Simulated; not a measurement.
# Dielectric response of BaO (110) films, part 2 of 7

Wanted: ε of rocksalt BaO (110) by finite fields on slabs, and the band edges against the vacuum where run.

Plane-wave DFT, PBE, built-in PAW (the session's first sound run).

So far, gap on the k-mesh (eV): step 2 (relaxation, 10 atoms, units 5) 1.38.

### Step 3. The relaxed film, single point, 10 atoms, units 5

The film was relaxed beforehand; a single point on the relaxed positions gives its levels and potential.

input.yaml

```yaml
crystal:
  lattice:
    - [3.91737157, 0.0, 0.0]
    - [0.0, 5.54, 0.0]
    - [0.0, 0.0, 25.8347431355]
  atoms:
    - { symbol: Ba, position: [0.5, 0.5, 0.3500243654] }
    - { symbol: O, position: [0.5, 0.0, 0.357467243] }
    - { symbol: Ba, position: [0.0, 0.0, 0.4206558618] }
    - { symbol: O, position: [0.0, 0.5, 0.4161516179] }
    - { symbol: Ba, position: [0.5, 0.5, 0.5000000235] }
    - { symbol: O, position: [0.5, 0.0, 0.5000000021] }
    - { symbol: Ba, position: [0.0, 0.0, 0.579344136] }
    - { symbol: O, position: [0.0, 0.5, 0.5838483682] }
    - { symbol: Ba, position: [0.5, 0.5, 0.6499756305] }
    - { symbol: O, position: [0.5, 0.0, 0.6425327516] }
kpoints:
  mp_grid: { grid: [8, 6, 1] }
hamiltonian:
  xc: pbe
scf:
  occupations: { method: fixed }
  convergence: { dr2_threshold: 1.0e-09 }
efield:
  axis: 3
  dipole_correction: true
  ramp_position: 0.97
  ramp_width: 0.06
output:
  eigenvalues: true
  write_potential: true
  write_density: true
  volumetric_format: npy
```

Started as:

```console
> dft run input.yaml --threads 16 --pin off --max-ram 32768MiB --backend cpu --events-out ev --progress --plain --runs-dir out
```

Numbers of over 12 decimals in the logs are rounded to 6 here.

The log of the run:

```text
[...]
Crystal: 10 atoms, lattice volume = 560.672 Å³
Basis set: ecut = 420 eV, 10997 PW (Γ)
Bands: 50, of which v1, the nominal top of the filled ones, is band 40 counted from 1 (39 counted from 0)
Symmetry: 4 space group operations
k-points: 20 of 48
[...]
SCF iter   1: F=—  HF=-32595.589816 eV  |F-HF|=—  |Δ(HF+E_count)|=         —  Δρ=1.62e-3  dr2=3.12e-2  ethr=1.77e-3  p=0.000 e·Å  D=3.66e-8 V/Å  ΔV_dip=-0.00 eV  dr2_dipole=3.51e-13  V_vac-E_F(+/−)=2.88/2.88 eV  ⟨swp⟩=6.5  Hψ=4680  notcnv=0  defer=157
[...]
SCF iter  10: F=-32595.591493 eV  HF=-32595.591493 eV  |F-HF|=5.53e-10  |Δ(HF+E_count)|=   3.18e-9  Δρ=2.81e-7  dr2=4.99e-10  ethr=1.25e-12  p=0.000 e·Å  D=1.93e-7 V/Å  ΔV_dip=-0.00 eV  dr2_dipole=2.66e-15  V_vac-E_F(+/−)=2.60/2.60 eV  ⟨swp⟩=18.6  Hψ=6439  notcnv=0
SCF 1 converged in 10 iterations: F = -32595.591493 eV  dr2 = 4.99e-10
[...]
SCF converged after 10 iterations
Free energy (F): -32595.591493 eV
[...]
Internal energy: -32595.591493 eV  (E = F + TS)
E sigma→0 (E₀):  -32595.591493 eV
Fermi energy:    1.808826 eV
Dipole field:    D = 0.000000 V/Å  (p = 0.000000 e·Å, saw-weighted, corrected)
Work function:   Φ+ = 2.5969 eV   Φ− = 2.5968 eV
[...]
--- Band table (eV; the first three rows and the last of 20) ---
  k-point 0: bands = [... 36 lower, 1.3731, 1.4706, 1.5096, 1.7175, 3.1879, 3.3248, 3.5737, 4.4430, ... 6 higher]
  k-point 1: bands = [... 36 lower, 1.2337, 1.2942, 1.4012, 1.6926, 3.3109, 3.4366, 3.6301, 4.5762, ... 6 higher]
  k-point 2: bands = [... 36 lower, 0.8193, 1.2414, 1.3193, 1.6443, 3.5983, 3.7189, 3.7499, 4.7593, ... 6 higher]
  k-point 19: bands = [... 36 lower, 1.1667, 1.4201, 1.5886, 1.6836, 4.9438, 5.0055, 5.3838, 5.5877, ... 6 higher]
```

Elapsed: 8.9 s, on 16 threads of Arm Neoverse V1, shared host; peak memory 2.4 GiB.

In the SCF lines HF is the Harris–Foulkes energy and dr2 the Hartree energy of the density residual, in eV; the loop may stop once dr2 is under the threshold and the program's other checks hold. Hψ counts applications of the Hamiltonian.

Numbers from this step:

```yaml
gap_on_the_k_mesh: 1.379 eV
dipole_along_the_normal: 4.71e-7 e·Å
electron_affinity_upper_face: 1.218 eV
```

Running mean over 1.959 Å of the planar mean; the ramp of the sawtooth is left out. Electron's electrostatic potential energy less the highest filled level against z:

z (Å), electron's electrostatic potential energy less the highest filled level (eV) and a bar from the least value:
```
      3.5       2.60 ##############################
      4.0       2.60 ##############################
      4.5       2.60 ##############################
      5.0       2.59 ##############################
      5.5       2.59 ##############################
      6.0       2.57 ##############################
      6.5       2.52 ##############################
      7.0       2.33 #############################
      7.5       1.54 ##########################
      8.0      -0.25 ###################
      8.5      -2.52 ##########
      9.0      -3.91 #####
      9.5      -4.65 ##
     10.0      -5.10 
     10.5      -4.63 ##
     11.0      -4.13 ####
     11.5      -3.80 #####
     12.0      -3.78 #####
     12.5      -4.16 ####
     13.0      -4.29 ###
     13.5      -4.03 ####
     14.0      -3.73 #####
     14.5      -3.90 #####
     15.0      -4.25 ###
     15.5      -4.86 #
     16.0      -5.05 
     16.5      -4.40 ###
     17.0      -3.59 ######
     17.5      -1.81 #############
     18.0       0.46 ######################
     18.5       1.90 ###########################
     19.0       2.42 #############################
     19.5       2.55 ##############################
     20.0       2.58 ##############################
     20.5       2.59 ##############################
     21.0       2.59 ##############################
     21.5       2.60 ##############################
     22.0       2.60 ##############################
     22.5       2.60 ##############################
```

The gap is 1.38 eV, with the valence edge 2.60 eV and the conduction edge 1.22 eV under the upper vacuum level.

### Step 4. Single point, 10 atoms, units 5, field 0.05 V/Å

A sawtooth potential applies the field, turning back in the middle of the vacuum. With the dipole correction the typed value is the field outside the slab. The induced dipole is small, so the SCF threshold is tight.

input.yaml: that of step 3 with these lines changed.

```diff
@@ -22,3 +22,3 @@
   occupations: { method: fixed }
-  convergence: { dr2_threshold: 1.0e-09 }
+  convergence: { dr2_threshold: 1.0e-10 }
 efield:
@@ -28,4 +28,4 @@
   ramp_width: 0.06
+  amplitude: 0.05
 output:
-  eigenvalues: true
   write_potential: true
```

The log of the run:

```text
[...]
Crystal: 10 atoms, lattice volume = 560.672 Å³
Basis set: ecut = 420 eV, 10997 PW (Γ)
Bands: 50, of which v1, the nominal top of the filled ones, is band 40 counted from 1 (39 counted from 0)
Symmetry: 4 space group operations
k-points: 20 of 48
[...]
SCF iter   1: F=—  HF=-32612.784473 eV  |F-HF|=—  |Δ(HF+E_count)|=         —  Δρ=8.58e-2  dr2=6.17e1  ethr=3.10e-3  p=0.068 e·Å  D=2.19e-2 V/Å  ΔV_dip=-0.57 eV  dr2_dipole=6.76e-4  V_vac-E_F(+/−)=12.71/12.10 eV  ⟨swp⟩=8.2  Hψ=4660  notcnv=0  defer=157
[...]
SCF iter  16: F=-32595.592793 eV  HF=-32595.592793 eV  |F-HF|=7.28e-12  |Δ(HF+E_count)|=  1.46e-10  Δρ=1.19e-7  dr2=5.00e-11  ethr=1.00e-12  p=0.052 e·Å  D=1.68e-2 V/Å  ΔV_dip=-0.43 eV  dr2_dipole=1.41e-13  V_vac-E_F(+/−)=2.95/2.20 eV  ⟨swp⟩=20.9  Hψ=6072  notcnv=0
SCF 1 converged in 16 iterations: F = -32595.592793 eV  dr2 = 5.00e-11
[...]
SCF converged after 16 iterations
[...]
Free energy (F): -32595.592793 eV
[...]
Internal energy: -32595.592793 eV  (E = F + TS)
E sigma→0 (E₀):  -32595.592793 eV
Fermi energy:    1.813170 eV
Dipole field:    D = 0.016789 V/Å  (p = 0.052021 e·Å, saw-weighted, corrected)
Work function:   not extracted (applied field tilts the vacuum); planar V_es + V_field profile in the machine report
[...]
--- Band table (eV; the first three rows and the last of 20) ---
  k-point 0: bands = [... 36 lower, 1.3744, 1.4497, 1.5311, 1.7196, 3.1260, 3.3810, 3.5730, 4.3605, ... 6 higher]
  k-point 1: bands = [... 36 lower, 1.2393, 1.2919, 1.4044, 1.6947, 3.2468, 3.4946, 3.6300, 4.4882, ... 6 higher]
  k-point 2: bands = [... 36 lower, 0.8206, 1.2391, 1.3206, 1.6464, 3.5395, 3.7344, 3.7877, 4.7315, ... 6 higher]
  k-point 19: bands = [... 36 lower, 1.1642, 1.4151, 1.5908, 1.6883, 4.8997, 5.0486, 5.3771, 5.5883, ... 6 higher]
```

Wall time 10 s (16 threads); peak memory 2.4 GiB.

Numbers from this step:

```yaml
gap_on_the_k_mesh: 1.313 eV
dipole_along_the_normal: 0.05202 e·Å
```

The dipole is 0.0520 e·Å, and the gap on the mesh 1.313 eV.

### Step 5. Single point, 10 atoms, units 5, field -0.05 V/Å

input.yaml: that of step 4 with these lines changed.

```diff
@@ -28,3 +28,3 @@
   ramp_width: 0.06
-  amplitude: 0.05
+  amplitude: -0.05
 output:
```

The log of the run:

```text
[...]
Crystal: 10 atoms, lattice volume = 560.672 Å³
Basis set: ecut = 420 eV, 10997 PW (Γ)
Bands: 50, of which v1, the nominal top of the filled ones, is band 40 counted from 1 (39 counted from 0)
Symmetry: 4 space group operations
k-points: 20 of 48
[...]
k-point 0: bands = [... 36 lower, 1.3744, 1.4497, 1.5311, 1.7196, 3.1260, 3.3810, 3.5730, 4.3605, ... 6 higher]
  k-point 1: bands = [... 36 lower, 1.2393, 1.2919, 1.4044, 1.6947, 3.2468, 3.4946, 3.6300, 4.4882, ... 6 higher]
  k-point 2: bands = [... 36 lower, 0.8206, 1.2391, 1.3206, 1.6464, 3.5395, 3.7344, 3.7877, 4.7315, ... 6 higher]
  k-point 19: bands = [... 36 lower, 1.1642, 1.4151, 1.5908, 1.6883, 4.8997, 5.0486, 5.3771, 5.5883, ... 6 higher]
[key lines of the parts left out:]
SCF converged after 16 iterations
Free energy (F): -32595.592793 eV
Fermi energy:    1.813171 eV
Dipole field:    D = -0.016789 V/Å  (p = -0.052020 e·Å, saw-weighted, corrected)
```

It took 11 s on 16 threads; peak memory 2.4 GiB; 2.6 min of CPU time.

The dipole is -0.0520 e·Å, and the gap on the mesh 1.313 eV.

### Step 6. Response with the atoms held, 10 atoms, units 5

This step: plane-wave DFT, PBE, built-in PAW; response to a field along the normal, atoms held.

The two fields give this film's response with the atoms held: the electronic part.

Numbers from this step:

| Quantity | Value |
| --- | --- |
| equivalent conductor thickness p/(ε₀AE) | 8.675 Å |
| distance between the outer atoms | 7.749 Å |
| thickness | 9.793 Å |

Local field over the applied field, running mean. From the potentials at -0.05 and 0.05 V/Å; running mean over 1.959 Å, taken twice. Table of local field over applied field by z:

z (Å), local field over applied field and a bar from the least value:
```
      4.5      0.992 ##############################
      5.0      0.983 ##############################
      5.5      0.964 #############################
      6.0      0.928 ############################
      6.5      0.863 #########################
      7.0      0.759 ######################
      7.5      0.621 #################
      8.0      0.467 ###########
      8.5      0.325 ######
      9.0      0.223 ##
      9.5      0.168 
     10.0      0.159 
     10.5      0.181 #
     11.0      0.211 ##
     11.5      0.237 ###
     12.0      0.250 ###
     12.5      0.254 ###
     13.0      0.254 ###
     13.5      0.253 ###
     14.0      0.247 ###
     14.5      0.229 ###
     15.0      0.201 ##
     15.5      0.171 
     16.0      0.158 
     16.5      0.181 #
     17.0      0.251 ###
     17.5      0.368 ########
     18.0      0.518 #############
     18.5      0.670 ##################
     19.0      0.797 #######################
     19.5      0.888 ##########################
     20.0      0.943 ############################
     20.5      0.972 #############################
     21.0      0.986 ##############################
     21.5      0.994 ##############################
```

The induced electron density oscillates, so the rows of the table below give means over windows of 1 Å about each position, cut where the curve ends. Its maxima inside the range that stand out by 2 % of the span (Å: e/Å³ per V/Å): 8.0: 0.00304, 9.3: 9.2e-4, 10.2: -2.3e-4, 10.9: -3.4e-4, 12.2: 0.00111, 13.1: 1.1e-4, 14.4: 0.00104, 15.2: 7.3e-4, 16.1: 4.2e-4, 16.9: 1.1e-4. Its minima: 8.9: -1.1e-4, 9.8: -4.2e-4, 10.6: -7.3e-4, 11.5: -0.00104, 12.8: -1.1e-4, 13.6: -0.00111, 14.9: 3.4e-4, 15.6: 2.3e-4, 16.5: -9.2e-4, 17.8: -0.00304.

Electrons, planar mean, per unit field. Induced electron density against z; means over each step:

```tsv
z (Å)	induced electron density (e/Å³ per V/Å)
5	8.4e-5
6	3.5e-4
7	0.00128
8	0.00263
9	5.8e-4
10	-3.0e-4
11	-6.6e-4
12	3.0e-4
13	-1.4e-4
14	2.1e-6
15	5.8e-4
16	1.4e-4
17	-8.4e-4
18	-0.00261
19	-0.00104
20	-2.8e-4
21	-6.6e-5
```

By hand: between -0.05 and 0.05 V/Å the dipole changes by 0.1040 e·Å, a slope of 1.040 e·Å²/V. A perfect conductor of thickness t has p = ε₀AEt, so t = 180.95 × 1.040 / 21.702 = 8.67 Å (e/ε₀ = 180.95 V·Å, A in Å²).

The induced dipole is that of a conductor 8.67 Å thick.

### Step 7. Field on, atoms free, 10 atoms, field 0.05 V/Å

This step: plane-wave DFT, PBE, built-in PAW.

Now the atoms may follow the field. A weak field makes forces of meV/Å to tens of meV/Å, so the force tolerance is set well below the usual one.

input.yaml: that of step 5 with these lines changed.

```diff
@@ -28,3 +28,6 @@
   ramp_width: 0.06
-  amplitude: -0.05
+  amplitude: 0.05
+relax:
+  f_tol: 0.0006
+  max_steps: 70
 output:
```

The log of the run:

```text
[...]
Crystal: 10 atoms, lattice volume = 560.672 Å³
Basis set: ecut = 420 eV, 10997 PW (Γ), exchange–correlation on 54×80×360 points (8 copies of the dense FFT grid, shifted against one another)
Bands: 50, of which v1, the nominal top of the filled ones, is band 40 counted from 1 (39 counted from 0)
Symmetry: 4 space group operations
k-points: 20 of 48
[...]
SCF iter   1: F=—  HF=-32612.783831 eV  |F-HF|=—  |Δ(HF+E_count)|=         —  Δρ=8.58e-2  dr2=6.17e1  ethr=3.10e-3  p=0.068 e·Å  D=2.19e-2 V/Å  ΔV_dip=-0.57 eV  dr2_dipole=6.76e-4  V_vac-E_F(+/−)=12.71/12.10 eV  ⟨swp⟩=8.2  Hψ=4660  notcnv=0  defer=157
[...]
SCF iter  16: F=-32595.592760 eV  HF=-32595.592760 eV  |F-HF|=1.46e-11  |Δ(HF+E_count)|=  1.46e-10  Δρ=1.16e-7  dr2=4.74e-11  ethr=1.00e-12  p=0.052 e·Å  D=1.68e-2 V/Å  ΔV_dip=-0.43 eV  dr2_dipole=1.94e-13  V_vac-E_F(+/−)=2.95/2.20 eV  ⟨swp⟩=6.2  Hψ=5689  notcnv=0
SCF 1 converged in 16 iterations: F = -32595.592760 eV  dr2 = 4.74e-11
[...]
relax step   1: F+E_penalty+E_count = -32595.59276029 eV  Δ(F+E_penalty+E_count) = +0.000e0 eV  max|allowed force component| = 3.314e-2 eV/Å  Δτ_max = 0.0000 Å  (16 SCF iters, accepted)
[...]
SCF iter  12: F=-32595.582552 eV  HF=-32595.582552 eV  |F-HF|=6.55e-11  |Δ(HF+E_count)|=  1.96e-10  Δρ=4.92e-8  dr2=9.97e-12  ethr=1.00e-12  p=0.134 e·Å  D=4.32e-2 V/Å  ΔV_dip=-1.12 eV  dr2_dipole=3.36e-14  V_vac-E_F(+/−)=2.54/2.47 eV  ⟨swp⟩=6.3  Hψ=5112  notcnv=0
SCF 2 converged in 12 iterations: F = -32595.582552 eV  dr2 = 9.97e-12
[...]
relax step   2: F+E_penalty+E_count = -32595.58255216 eV  Δ(F+E_penalty+E_count) = +1.021e-2 eV  max|allowed force component| = 2.342e-1 eV/Å  Δτ_max = 0.0373 Å  (12 SCF iters, rejected (line search))
SCF iter   1: F=—  HF=-32595.600186 eV  |F-HF|=—  |Δ(HF+E_count)|=         —  Δρ=1.05e-3  dr2=2.23e-2  ethr=2.99e-4  p=0.134 e·Å  D=4.32e-2 V/Å  ΔV_dip=-1.12 eV  dr2_dipole=1.05e-2  V_vac-E_F(+/−)=2.53/2.47 eV  ⟨swp⟩=5.2  Hψ=2092  notcnv=0  defer=160
[...]
SCF iter  11: F=-32595.593078 eV  HF=-32595.593078 eV  |F-HF|=9.09e-11  |Δ(HF+E_count)|=  5.57e-10  Δρ=1.68e-7  dr2=9.15e-11  ethr=1.00e-12  p=0.064 e·Å  D=2.08e-2 V/Å  ΔV_dip=-0.54 eV  dr2_dipole=6.38e-14  V_vac-E_F(+/−)=2.90/2.26 eV  ⟨swp⟩=6.8  Hψ=5176  notcnv=0
SCF 3 converged in 11 iterations: F = -32595.593078 eV  dr2 = 9.15e-11
relax step   3: F+E_penalty+E_count = -32595.59307762 eV  Δ(F+E_penalty+E_count) = -3.173e-4 eV  max|allowed force component| = 4.717e-3 eV/Å  Δτ_max = 0.0046 Å  (11 SCF iters, accepted)
[...]
relax step   4: F+E_penalty+E_count = -32595.59308066 eV  Δ(F+E_penalty+E_count) = -3.040e-6 eV  max|allowed force component| = 1.677e-3 eV/Å  Δτ_max = 0.0005 Å  (7 SCF iters, accepted)
[...]
relax step   5: F+E_penalty+E_count = -32595.59308134 eV  Δ(F+E_penalty+E_count) = -6.814e-7 eV  max|allowed force component| = 8.441e-4 eV/Å  Δτ_max = 0.0002 Å  (6 SCF iters, accepted)
SCF iter   1: F=—  HF=-32595.593082 eV  |F-HF|=—  |Δ(HF+E_count)|=         —  Δρ=4.92e-6  dr2=3.03e-7  ethr=2.25e-9  p=0.065 e·Å  D=2.09e-2 V/Å  ΔV_dip=-0.54 eV  dr2_dipole=2.17e-9  V_vac-E_F(+/−)=2.90/2.26 eV  ⟨swp⟩=2.0  Hψ=1620  notcnv=0  defer=135
[...]
SCF iter   6: F=-32595.593082 eV  HF=-32595.593082 eV  |F-HF|=6.55e-11  |Δ(HF+E_count)|=  3.64e-11  Δρ=1.08e-7  dr2=5.54e-11  ethr=1.00e-12  p=0.065 e·Å  D=2.09e-2 V/Å  ΔV_dip=-0.54 eV  dr2_dipole=7.68e-14  V_vac-E_F(+/−)=2.90/2.26 eV  ⟨swp⟩=6.6  Hψ=5019  notcnv=0
SCF 6 converged in 6 iterations: F = -32595.593082 eV  dr2 = 5.54e-11
relax step   6: F+E_penalty+E_count = -32595.59308152 eV  Δ(F+E_penalty+E_count) = -1.861e-7 eV  max|allowed force component| = 4.888e-4 eV/Å  Δτ_max = 0.0001 Å  (6 SCF iters, accepted)
NSCF: frozen V_eff on 20 k-points
[...]
SCF converged after 6 iterations
[...]
Free energy (F): -32595.593082 eV
[...]
Internal energy: -32595.593082 eV  (E = F + TS)
E sigma→0 (E₀):  -32595.593082 eV
Fermi energy:    1.808677 eV
Dipole field:    D = 0.020932 V/Å  (p = 0.064856 e·Å, saw-weighted, corrected)
Work function:   not extracted (applied field tilts the vacuum); planar V_es + V_field profile in the machine report
[...]
--- Forces (eV/Å), atoms counted from 1 ---
  atom   1  Ba     0.00000000    -0.00000000    -0.00013102
  atom   2  O      0.00000000     0.00000000     0.00002638
  atom   3  Ba     0.00000000    -0.00000000    -0.00009039
  atom   4  O      0.00000000     0.00000000     0.00048857
  atom   5  Ba     0.00000000    -0.00000000    -0.00016219
  atom   6  O      0.00000000    -0.00000000    -0.00021490
  atom   7  Ba     0.00000000    -0.00000000    -0.00016541
  atom   8  O      0.00000000     0.00000000     0.00048048
  atom   9  Ba     0.00000000    -0.00000000    -0.00023988
  atom  10  O      0.00000000     0.00000000     0.00000615
  max |Σ_I F_I| component: 2.21e-6 eV/Å
--- Band table (eV; the first three rows and the last of 20) ---
  k-point 0: bands = [... 36 lower, 1.3728, 1.4703, 1.5095, 1.7172, 3.1651, 3.3447, 3.5733, 4.3929, ... 6 higher]
  k-point 1: bands = [... 36 lower, 1.2335, 1.2941, 1.4009, 1.6924, 3.2870, 3.4577, 3.6297, 4.5223, ... 6 higher]
  k-point 2: bands = [... 36 lower, 0.8193, 1.2414, 1.3191, 1.6441, 3.5778, 3.7311, 3.7559, 4.7490, ... 6 higher]
  k-point 19: bands = [... 36 lower, 1.1665, 1.4199, 1.5883, 1.6836, 4.9373, 5.0137, 5.3835, 5.5876, ... 6 higher]
--- Relaxed structure (6 steps of the walk, 5 accepted, 0 SCFs on fresh bases) ---
  F+E_penalty+E_count = -32595.59308152 eV   max|allowed force component| = 4.888e-4 eV/Å
  atoms:
    - { symbol: Ba, position: [0.500000, 0.500000, 0.350140] }
    - { symbol: O, position: [0.500000, 0, 0.357312] }
    - { symbol: Ba, position: [0.0, 0, 0.420649] }
    - { symbol: O, position: [0.0, 0.500000, 0.416164] }
    - { symbol: Ba, position: [0.500000, 0.500000, 0.500155] }
    - { symbol: O, position: [0.500000, 0, 0.499829] }
    - { symbol: Ba, position: [0.0, 0, 0.579351] }
    - { symbol: O, position: [0.0, 0.500000, 0.583886] }
    - { symbol: Ba, position: [0.500000, 0.500000, 0.650117] }
    - { symbol: O, position: [0.500000, 0, 0.642396] }
```

Wall time 29 s (16 threads); peak memory 2.4 GiB; 7.3 min of CPU time.

Hardly anything moved in the relaxation; the energy changed by under 0.2 meV an atom.

Numbers from this step:

```
gap on the k-mesh       : 1.356 eV
dipole along the normal : 0.06486 e·Å
```

The relaxation took 6 steps and lowered the energy by 3.2e-4 eV; the largest force on the free atoms ends at 4.9e-4 eV/Å.

The dipole is 0.0649 e·Å, and the gap on the mesh 1.356 eV.

### Step 8. Field on, atoms free, 10 atoms, field -0.05 V/Å

The opposite sign, again from the field-free geometry; the difference of the two cancels what relaxes without a field.

input.yaml: that of step 7 with these lines changed.

```diff
@@ -28,3 +28,3 @@
   ramp_width: 0.06
-  amplitude: 0.05
+  amplitude: -0.05
 relax:
```

The log of the run:

```text
[...]
Crystal: 10 atoms, lattice volume = 560.672 Å³
Basis set: ecut = 420 eV, 10997 PW (Γ), exchange–correlation on 54×80×360 points (8 copies of the dense FFT grid, shifted against one another)
Bands: 50, of which v1, the nominal top of the filled ones, is band 40 counted from 1 (39 counted from 0)
Symmetry: 4 space group operations
k-points: 20 of 48
[...]
- { symbol: O, position: [0.500000, 0, 0.357604] }
    - { symbol: Ba, position: [0.0, 0, 0.420649] }
    - { symbol: O, position: [0.0, 0.500000, 0.416114] }
    - { symbol: Ba, position: [0.500000, 0.500000, 0.499845] }
    - { symbol: O, position: [0.500000, 0, 0.500173] }
    - { symbol: Ba, position: [0.0, 0, 0.579351] }
    - { symbol: O, position: [0.0, 0.500000, 0.583832] }
    - { symbol: Ba, position: [0.500000, 0.500000, 0.649860] }
    - { symbol: O, position: [0.500000, 0, 0.642690] }
[key lines of the parts left out:]
SCF converged after 7 iterations
Free energy (F): -32595.593082 eV
Fermi energy:    1.808653 eV
Dipole field:    D = -0.020930 V/Å  (p = -0.064852 e·Å, saw-weighted, corrected)
```

The job ended after 34 s (16 threads; peak memory 2.4 GiB; 8.4 min of CPU time).

Hardly anything moved in the relaxation; the energy changed by under 0.2 meV an atom.

The relaxation took 7 steps and lowered the energy by 3.2e-4 eV; the largest force on the free atoms ends at 5.1e-4 eV/Å.

The dipole is -0.0649 e·Å, and the gap on the mesh 1.356 eV.

[end of part 2 of 7]

[Logs are printed without paths, hosts, clocks, repeated set-up lines and the standing remarks that a program may print on its own settings, such as how far it seeks lower states.]

[Hosts, paths, dates, database ids (printed as entryN), source tags and the programs' standing remarks are cut or masked in the printed files.]

[Maps of the electrostatic potential energy from the program leave out the sawtooth potential of an applied field or a dipole correction, so their vacuum need not be flat; planar profiles and work functions include it.]
